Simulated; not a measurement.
**Rh(110) / 3 layers Ir(110) / Rh(110): resistance against film thickness**

How does the resistance across the layers grow with the film in Rh(110) / 3 layers Ir(110) / Rh(110)?

Calculated with an electronic-structure code; plane-wave DFT, PBE, PAW files; ballistic transport by layer matching (Landauer), zero bias.

## (1) The structure

The cell holds 15 atoms: 12 Rh and 3 Ir. Cell: a = 2.689 Å, b = 3.803 Å, c = 20.419 Å, α = 84.7°, β = 86.2°, γ = 90.0°. It derives from Rh and Ir. Regions: lead, 12 atoms (12 Rh); films, 3 atoms (3 Ir). The structure is stacked along c, and the current runs across the ab planes.

## (2) With 3 layers

The film is laid into the lead at the lead's in-plane lattice, and the cell closes on the lead's own image. The mesh across the current, 28×20, is finer than the density's, because channels open and close sharply across the zone. Energies from -1 to 1 eV in steps of 0.036 eV cover the slope of the Fermi function at 300 K, so the program can form a conductance.

File input.yaml:

```yaml
crystal:
  lattice:
    - [2.6891977995, 0.0, 0.0]
    - [0.0, 3.8031, 0.0]
    - [1.3445988998, 1.90155, 20.2855953827]
  atoms:
    - { symbol: Rh, position: [0.9834291418, 0.9834291418, 0.0331417164] }
    - { symbol: Rh, position: [0.4502874253, 0.4502874253, 0.0994251493] }
    - { symbol: Rh, position: [0.9171457089, 0.9171457089, 0.1657085822] }
    - { symbol: Rh, position: [0.3840039925, 0.3840039925, 0.231992015] }
    - { symbol: Rh, position: [0.850862276, 0.850862276, 0.2982754479] }
    - { symbol: Rh, position: [0.3177205596, 0.3177205596, 0.3645588808] }
    - { symbol: Ir, position: [0.7840998009, 0.7840998009, 0.4318003981] }
    - { symbol: Ir, position: [0.25, 0.25, 0.5] }
    - { symbol: Ir, position: [0.7159001991, 0.7159001991, 0.5681996019] }
    - { symbol: Rh, position: [0.1822794404, 0.1822794404, 0.6354411192] }
    - { symbol: Rh, position: [0.649137724, 0.649137724, 0.7017245521] }
    - { symbol: Rh, position: [0.1159960075, 0.1159960075, 0.768007985] }
    - { symbol: Rh, position: [0.5828542911, 0.5828542911, 0.8342914178] }
    - { symbol: Rh, position: [0.0497125747, 0.0497125747, 0.9005748507] }
    - { symbol: Rh, position: [0.5165708582, 0.5165708582, 0.9668582836] }
kpoints:
  mp_grid: { grid: [14, 10, 2] }
hamiltonian:
  xc: pbe
scf:
  occupations: { method: fermi_dirac, width: 0.1 }
output:
  transmission: { leads: [[0, 1]], kmesh: [28, 20], e_range: [-1.0, 1.0], de: 0.036 }
  write_potential: true
  write_density: true
  volumetric_format: npy
  elf: true
```

Run with:

```bash
$ dft run input.yaml --threads 4 --pin off --max-ram 8192MiB --backend cpu --events-out ev --progress --plain --runs-dir out
```

Numbers of over 12 decimals in the logs are rounded to 6 here.

Log:

```text
Warning: crystal.symmetry: narrowed to the stabiliser of the k-point mesh — unitary ops 8 → 2; excluded 6 operations that carry a point of the 14×10×2 mesh (shift [0, 0, 0]) off the mesh (the run samples exactly the mesh kpoints.mp_grid names, as under crystal.symmetry.detect: false, and its converged state has the mesh's symmetry, not the crystal's; ε∞, the Born charges and the force constants of a linear response (`dielectric:` by the response, `phonons.method: dfpt`) are averaged over those of the crystal's operations that the state keeps within a tolerance, where `mesh_tensors`, `unaveraged_element` or `gamma_mean_max_change_ev_ang2` stands beside them; [rest of the remark cut]
Engine: dft, x86_64-unknown-linux-gnu
Pseudopotentials: kind: paw
Pseudopotential: Rh, paw, valence charge 17, recommended cutoff 420 eV (normal), Rh.paw
Pseudopotential: Ir, paw, valence charge 17, recommended cutoff 420 eV (normal), Ir.paw
Functional definition: PBE
  parameter kappa = 0.804
  parameter beta = 0.066725
  exchange = pbe_x(kappa = kappa, mu = beta*pi^2/3)
  correlation = pbe_c(beta = beta)
Crystal: 15 atoms, lattice volume = 207.467 Å³
Basis set: ecut = 420 eV, 4061 PW (Γ)
Bands: 153, of which v1, the nominal top of the filled ones, is band 128 counted from 1 (127 counted from 0)
Symmetry: 2 space group operations
k-points: 144 of 280
Non-local potential: Rh, projectors of the file, l = 0: 3, l = 1: 2, l = 2: 2, l = 3: 1
Non-local potential: Ir, projectors of the file, l = 0: 3, l = 1: 2, l = 2: 2, l = 3: 1
PAW form: soft (Blöchl's): semilocal exchange-correlation on the pseudo side does not see the compensation charge
PAW one-centre angular grid: Rh, 590 points (default); XC on 64 Gauss nodes
PAW one-centre angular grid: Ir, 590 points (default); XC on 64 Gauss nodes
Initial density: superposition of atomic densities (neutral atoms: chi_scale 0, normalization atom), corrected by the library's trained network
Initial wavefunctions: pseudopotential atomic-orbital guess
Functional: x = pbe(κ = 0.804, μ = 0.219515), c = pbe(β = 0.066725)
SCF iter   1: F=—  HF=-112640.855858 eV  |F-HF|=—  |Δ(HF+E_count)|=         —  Δρ=5.16e-3  dr2=3.22e-1  ethr=1.77e-3  ⟨swp⟩=5.2  Hψ=68062  notcnv=0  defer=497
preconditioner: auto → Kerker (q_TF=auto, 2.824 Å⁻¹)  [metal: Δε(μ)=0.001 eV  Ē_g=6.435 eV  σ=0.100 eV  W_gap=0.00  n_scr=66 (ndim 8)  ℏωp=30.0 eV  f_vac=0.000  D(μ)=19.00/eV (n_scr^D=232)]
SCF iter   2: F=—  HF=-112640.862712 eV  |F-HF|=—  |Δ(HF+E_count)|=   6.85e-3  Δρ=2.67e-3  dr2=1.11e-1  ethr=1.26e-4  ⟨swp⟩=1.0  Hψ=25346  notcnv=0  defer=561
SCF iter   3: F=—  HF=-112640.863167 eV  |F-HF|=—  |Δ(HF+E_count)|=   4.55e-4  Δρ=4.04e-4  dr2=6.20e-3  ethr=4.36e-5  ⟨swp⟩=1.0  Hψ=21360  notcnv=0  defer=561
SCF iter   4: F=—  HF=-112640.862967 eV  |F-HF|=—  |Δ(HF+E_count)|=   2.01e-4  Δρ=1.56e-4  dr2=3.35e-4  ethr=2.43e-6  ⟨swp⟩=1.0  Hψ=21360  notcnv=0  defer=561
SCF iter   5: F=—  HF=-112640.862967 eV  |F-HF|=—  |Δ(HF+E_count)|=   5.32e-8  Δρ=4.16e-5  dr2=1.92e-5  ethr=1.31e-7  ⟨swp⟩=1.7  Hψ=23691  notcnv=0  defer=561
SCF iter   6: F=—  HF=-112640.862953 eV  |F-HF|=—  |Δ(HF+E_count)|=   1.36e-5  Δρ=9.98e-6  dr2=4.22e-7  ethr=7.53e-9  ⟨swp⟩=1.5  Hψ=21635  notcnv=0  defer=561
SCF iter   7: F=—  HF=-112640.862953 eV  |F-HF|=—  |Δ(HF+E_count)|=   3.54e-8  Δρ=3.35e-6  dr2=1.56e-7  ethr=3.92e-11  ⟨swp⟩=7.8  Hψ=53499  notcnv=0
SCF iter   8: F=-112640.862953 eV  HF=-112640.862953 eV  |F-HF|=5.18e-9  |Δ(HF+E_count)|=   2.58e-9  Δρ=9.00e-7  dr2=6.05e-9  ethr=3.92e-11  ⟨swp⟩=2.0  Hψ=35866  notcnv=0
SCF 1 converged in 8 iterations: F = -112640.862953 eV  dr2 = 6.05e-9
  greatest PAW one-centre occupation: 1.000 electrons in one spin orbital (limit 2), on the Ir atom at site 7 (counted from 0), in its partial waves of l = 0
transmission: 1244 of 12408 steps passed
transmission: 2484 of 12408 steps passed
[...]
transmission: 12408 of 12408 steps passed
SCF converged after 8 iterations
Free energy (F): -112640.862953 eV
Harris-Foulkes:  -112640.862953 eV  (|F-HF|=5.18e-9)
Internal energy: -112640.233566 eV  (E = F + TS)
E sigma→0 (E₀):  -112640.548260 eV
Entropy (-TS):   -0.629387 eV (-41.959 meV/atom)
Fermi energy:    23.069106 eV
--- Per-component energies (eV) ---
  E_band       = -1266.758720
  E_kinetic    = 8752.846089
  E_local      = -21999.079413  (includes V_loc(G=0)·N_el)
  E_nonlocal   = 4472.283145
  E_hartree    = 7851.026835
  E_xc         = -3469.323001
  E_vxc        = -4246.772883  (∫ρ·V_xc dr)
  E_paw        = -70712.837775  (= ΣΔE_a)
  E_vpaw       = -3948.098327  (= ΣTr[D̂ρ^β])
  E_aug_tail   = 0.010413  (compensation charges beyond the density's cutoff)
  E_ewald      = -37535.159859
  E_smearing   = -0.629387  (= −TS)
  E_closure    = 0.000000  (closes the sum)
  Σ components = -112640.862953   (vs F -112640.862953, Δ=0.00e0)
--- Band table (eV; the first three rows and the last of 144) ---
  k-point 0: bands = [... 124 lower, 22.1466, 22.2128, 22.6197, 22.6904, 22.7199, 22.7891, 23.0334, 23.0495, ... 21 higher]
  k-point 1: bands = [... 124 lower, 22.2766, 22.3029, 22.4298, 22.5862, 22.5991, 22.6494, 23.1630, 23.2717, ... 21 higher]
  k-point 2: bands = [... 124 lower, 22.4208, 22.4960, 22.5147, 22.5262, 22.6065, 22.6517, 23.1745, 23.1920, ... 21 higher]
  k-point 143: bands = [... 124 lower, 23.5411, 23.5439, 23.5897, 23.6179, 23.6304, 23.6900, 23.7102, 23.8503, ... 21 higher]
--- Transmission ---
  basis      : 89 plane waves across, 44 finite elements along
  points     : 282, standing for a mesh of 28 x 20
  filling    : by the input's occupations and mesh, since the crystals that have channels conduct as metals do. If one of these is a semiconductor, that mesh has misplaced its level
  energies   : 56 from -1.000000 to 0.980000 eV about the Fermi level, 0.036000 eV apart; the leads are filled to 0.000000 eV, and channels, transmission and decay are at 0.008000 eV
  crystal 0  : Rh2, at the sites [0, 1], period 2.6892 Å, over 16.14 Å; its Hamiltonian steps by up to 8.5 meV
    offset         : up to 0.0000 Å between an atom of the period and one for which it stands
    filled         : 11.2 meV under the level at which it is neutral
    channels       : 3.060714e0 a spin
    conductance    : 2.3021e15 S/m² at 300 K; may be off by some 0.0 % by where its bands' edges are placed, 3.4 % from the k-mesh, 0.4 % from the distance to neutral
    slowest decay  : 0.0246 /Å at (-0.3929, 0.3500)
  junction   : crystal 0 to crystal 0, -0.00 to 17.60 Å
    transmission   : 2.791771e0 a spin
    conductance    : 2.1022e15 S/m² at 300 K (2.1310e15 on every other point, 2.0965e15 on every other energy)
    error estimate : 0.3 % from the energy spacing and 0.0 % from band edges of the leads and from resonances (wavevectors taken as independent; lower de), 3.0 % from the k-mesh, 52.0 % from the steps of its leads' Hamiltonians or their offsets (lay more layers), 0.2 % from the distance to neutral
    resistance     : 4.1337e-5 Ω µm² beyond half of each lead's own
```

It took 10 min on 4 threads of Intel Xeon 6975P-C (Granite Rapids), shared host; peak memory 3.1 GiB.

Numbers from this step:

| Property | Result |
| --- | --- |
| free energy | -112640.8630 eV |
| energy at zero smearing | -112640.5483 eV |
| Fermi energy | 23.07 eV |
| cell area | 10.23 Å² |
| step of the lead's potential | 8.5 meV |
| ballistic conductance of the lead | 2.30e15 S/m² |
| estimated errors of the lead's conductance | 0, 3.4, 0.4 % (band edges, k-mesh, distance from neutral) |
| lead conductance per cell | 3.039 G₀ |
| conductance of the junction | 2.10e15 S/m² |
| junction conductance per cell | 2.775 G₀ |
| estimated errors of the junction's conductance | 0.3, 0, 3, 52, 0.2 % (energy step, band edges, k-mesh, leads' steps, distance from neutral) |
| area resistance that the stack adds (contact term taken off, spin by spin) | 0.04134 fΩ m² |

Per spin. Table of transmission, zone mean by energy, zero at the Fermi level:

energy (eV), transmission, zone mean and a bar from the least value:
```
   -1.000       2.57 #########################
   -0.892       2.58 ##########################
   -0.820       2.57 #########################
   -0.712       2.57 ##########################
   -0.640       2.61 ##########################
   -0.532       2.67 ###########################
   -0.424       2.64 ###########################
   -0.352       2.69 ###########################
   -0.244       2.70 ############################
   -0.136       2.73 ############################
   -0.064       2.74 ############################
    0.008       2.79 #############################
    0.044       2.80 #############################
    0.116       2.81 #############################
    0.152       2.86 ##############################
    0.224       2.85 ##############################
    0.332       2.73 ############################
    0.404       2.60 ##########################
    0.512       2.23 ####################
    0.620       1.74 #############
    0.692       1.48 #########
    0.800       1.21 ####
    0.872       1.06 ##
    0.980       0.93
```

Per spin. Table of open channels, zone mean, lead by energy, zero at the Fermi level:

| energy (eV) | open channels, zone mean, lead |
| --- | --- |
| -1.000 | 3.01 |
| -0.928 | 2.96 |
| -0.856 | 2.93 |
| -0.784 | 2.89 |
| -0.712 | 2.88 |
| -0.676 | 2.86 |
| -0.604 | 2.86 |
| -0.532 | 2.93 |
| -0.460 | 2.88 |
| -0.388 | 2.86 |
| -0.316 | 2.92 |
| -0.244 | 2.94 |
| -0.172 | 2.94 |
| -0.100 | 3 |
| -0.028 | 3.03 |
| 0.008 | 3.06 |
| 0.080 | 3.06 |
| 0.152 | 3.24 |
| 0.224 | 3.26 |
| 0.296 | 3.25 |
| 0.368 | 3.31 |
| 0.440 | 3.31 |
| 0.512 | 3.09 |
| 0.584 | 2.69 |
| 0.656 | 2.24 |
| 0.692 | 2.08 |
| 0.764 | 1.77 |
| 0.836 | 1.61 |
| 0.908 | 1.44 |
| 0.980 | 1.17 |

Transmission over k1 and k2. At 0.0080 eV from the Fermi level.

Ten even steps from '0' (0.00) to '9' (5.63):
```
2103666566656686656665666301
0001556666665565566666655100
0000566666666555666666665000
0011156666666333666666651110
3111333333336666633333333111
5544433333356666653333334445
6665123333365666563333321566
9986233333356666653333332689
9998613333456666654333316899
9999635333556666655333536999
9998613333456666654333316899
9986233333356666653333332689
6665123333365666563333321566
5544433333356666653333334445
3111333333336666633333333111
0011156666666333666666651110
0000566666666555666666665000
0001556666665565566666655100
2103666566656686656665666301
3203666663666787666366666302
```
Columns: k1 (b1) from -0.5 to 0.464; rows upwards: k2 (b2) from -0.5 to 0.45.

Open channels over k1 and k2. At 0.0080 eV from the Fermi level.

Ten even steps from '_' (0.00) to '@' (6.00):
```
--....********++******++****@@****++******++********....
______--**++************++++**++++************++**--____
________******************++++++******************______
____......****************------****************......__
--......++--------------**********--------------++......
****++++++------------**************------------++++++**
********..------------**++******++**------------..******
@@@@@@**--++----------++**********++----------++--**@@@@
@@@@@@@@**..--------++++**********++++--------..**@@@@@@
@@@@@@@@**++**------++++**********++++------**++**@@@@@@
@@@@@@@@**..--------++++**********++++--------..**@@@@@@
@@@@@@**--++----------++**********++----------++--**@@@@
********..------------**++******++**------------..******
****++++++------------**************------------++++++**
--......++--------------**********--------------++......
____......****************------****************......__
________******************++++++******************______
______--**++************++++**++++************++**--____
--....********++******++****@@****++******++********....
----__************--******@@@@@@******--************__--
```
Columns: k1 (b1) from -0.5 to 0.464; rows upwards: k2 (b2) from -0.5 to 0.45.

ELF in the cb plane at fractional x = 0.182, with atoms of Ir and Rh within 0.2 Å of it. It is the smooth field of the valence electrons, not physical close to the nuclei.

Ten even steps from '0' (0.17) to '9' (0.77), each cell a mean:
```
47751002554100012110011112211122211221111145
13421111343100012210011221100122221001111101
11111111111111111100011221100012221000111100
01111111111111111111011112210122221000111000
00002442011144211112321122222122211001111100
00003553000378621126873011366412101320111100
11111231010367621138995112677731116873011144
11111011111134311116884112675842138996111589
24421111111111111112431111378631128997112699
58751101332111110011011122234212104773011489
```
Columns run along c (16.0 Å, from fractional 0.01 to 0.79 of the cell), rows up along b (3.8 Å). Atoms in or near the plane, at fractional coordinates: Ir at (0.50, 0.25), Rh at (0.64, 0.18), Rh at (0.77, 0.12).

Electrostatic potential energy in the cb plane at fractional x = 0.182, with atoms of Ir and Rh within 0.2 Å of it. With pseudopotentials it is smooth inside the atoms' cores, unlike the true potential.

Ten even steps from '0' (-52 eV) to '9' (25 eV), each cell a mean:
```
52258998545899987899999999999999999889999854
86579998656899987789999889999999999999999999
99999999888999998899999889999999999999999999
99998889999988999999999999999999999999999999
99997558999855799997679999988999999999999999
99997447999621489973126999644689998789999999
99998668999731479971004898410269973126999866
98899999999865789983015898300159960002898400
75579999889999999997668999621369961002898300
51158998667999999999999999876789985225998400
```
Columns run along c (16.0 Å, from fractional 0.01 to 0.79 of the cell; values clipped at the 3rd and 97th percentile), rows up along b (3.8 Å). Atoms in or near the plane, at fractional coordinates: Ir at (0.50, 0.25), Rh at (0.64, 0.18), Rh at (0.77, 0.12).

Valence density in the cb plane at fractional x = 0.182, with atoms of Ir and Rh within 0.2 Å of it. It is the smooth field of the valence electrons, not physical close to the nuclei.

Values in units of 1e0 e/Å³, 6 rows by 16 columns, each cell a mean:
```
2.9 1.2 0.5 2.2 0.4 0.6 0.8 0.2 0.5 0.4 0.3 0.4 0.4 0.5 0.3 1.3
0.5 0.4 0.4 0.7 0.3 0.4 0.6 0.3 0.5 0.4 0.2 0.4 0.3 0.2 0.3 0.2
0.3 0.8 1.1 0.3 1.2 0.7 0.4 0.9 0.4 0.4 0.5 0.4 0.3 0.3 0.3 0.2
0.3 0.9 1.6 0.3 3.5 2.0 0.9 5.8 1.0 1.7 3.8 0.5 1.5 1.3 0.3 0.7
0.6 0.5 0.5 0.3 1.3 1.0 0.7 5.1 1.1 2.7 6.9 0.7 5.9 6.3 0.6 5.9
3.4 1.2 0.4 1.1 0.4 0.4 0.4 0.7 0.4 0.9 2.4 0.4 3.4 4.2 0.6 7.8
```
Columns run along c (16.0 Å, from fractional 0.01 to 0.79 of the cell), rows up along b (3.8 Å). Atoms in or near the plane, at fractional coordinates: Ir at (0.50, 0.25), Rh at (0.64, 0.18), Rh at (0.77, 0.12).

The lead's potential steps by 8.5 meV from period to period, small in itself. The program estimates the junction's conductance to 3 % from the k-mesh, 0.2 % from the leads' distance from neutral and 52 % from their steps; more lead layers would test the latter.

By hand: 1/G − 1/G_lead = 1/2.102 − 1/2.302 = 0.0413 fΩ m² with G in 10¹⁵ S/m².

[end of part 1 of 3]

[Logs are printed without paths, hosts, clocks, repeated set-up lines and the standing remarks that a program may print on its own settings, such as how far it seeks lower states.]

[Hosts, paths, dates, database ids (printed as entryN), source tags and the programs' standing remarks are cut or masked in the printed files.]
